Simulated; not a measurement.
Records of electronic-structure calculations.

```cif
data_zr2mocses2o
_symmetry_space_group_name_H-M 'P 1'
_symmetry_Int_Tables_number 1
_cell_length_a 3.3095
_cell_length_b 3.3095
_cell_length_c 53.7806
_cell_angle_alpha 90.000
_cell_angle_beta 90.000
_cell_angle_gamma 120.000
_cell_volume 510.13
loop_
_atom_site_label
_atom_site_type_symbol
_atom_site_fract_x
_atom_site_fract_y
_atom_site_fract_z
_atom_site_occupancy
S1 S 0.33333 0.66667 0.39048 1
Zr2 Zr 0.66667 0.33333 0.42093 1
C3 C 0.00000 0.00000 0.44575 1
Zr4 Zr 0.33333 0.66667 0.47190 1
O5 O 0.66667 0.33333 0.48893 1
Se6 Se 0.66667 0.33333 0.55040 1
Mo7 Mo 0.33333 0.66667 0.58157 1
S8 S 0.66667 0.33333 0.60952 1
_calc_subject 'The stack of Zr2COS MXene under 2H-MoSSe, shifted by a third of the diagonal between two gates'
_calc_method 'plane-wave DFT, PBE-D3(BJ), built-in PAW (and 1 further level or step)'
_calc_program 'unnamed code'
_calc_settings_of_one_run 'cutoff 420 eV, 24×24×1 k-mesh, Fermi-Dirac occupations, smearing width 0.05 eV, 2 layers, gates two, opposite, displacement field 0, distance from the layer to a gate 4 Å'
_calc_cost '8 runs, 27 min in all on 4 threads of Arm Neoverse N1, shared host (the runs of this entry)'
_calc_notes 'This run has no spin polarisation, although Mo can carry a moment. The program’s warnings: xc potential rough in thin density. The main runs have no spin polarisation; a magnetic state could lie lower and would change these results. Spin-orbit coupling is left out, which matters for the bands of elements this heavy. The MXene’s terminations sit over the metal atoms of its far layer; the site over carbon or nitrogen, which some compounds prefer, was not run.'
_calc_gap_with_uncharged_gates 'none'
_calc_electrostatic_distance_between_the_gates '6.50 Å'
_calc_geometric_distance_between_the_gates '19.8 Å'
_calc_gap_at_4p34_v_nm 'none'
```

[Logs are printed without paths, hosts, clocks, repeated set-up lines and the standing remarks that a program may print on its own settings, such as how far it seeks lower states.]

[Hosts, paths, dates, database ids (printed as entryN), source tags and the programs' standing remarks are cut or masked in the printed files.]

[Maps of the electrostatic potential energy from the program leave out the sawtooth potential of an applied field or a dipole correction, so their vacuum need not be flat; planar profiles and work functions include it.]
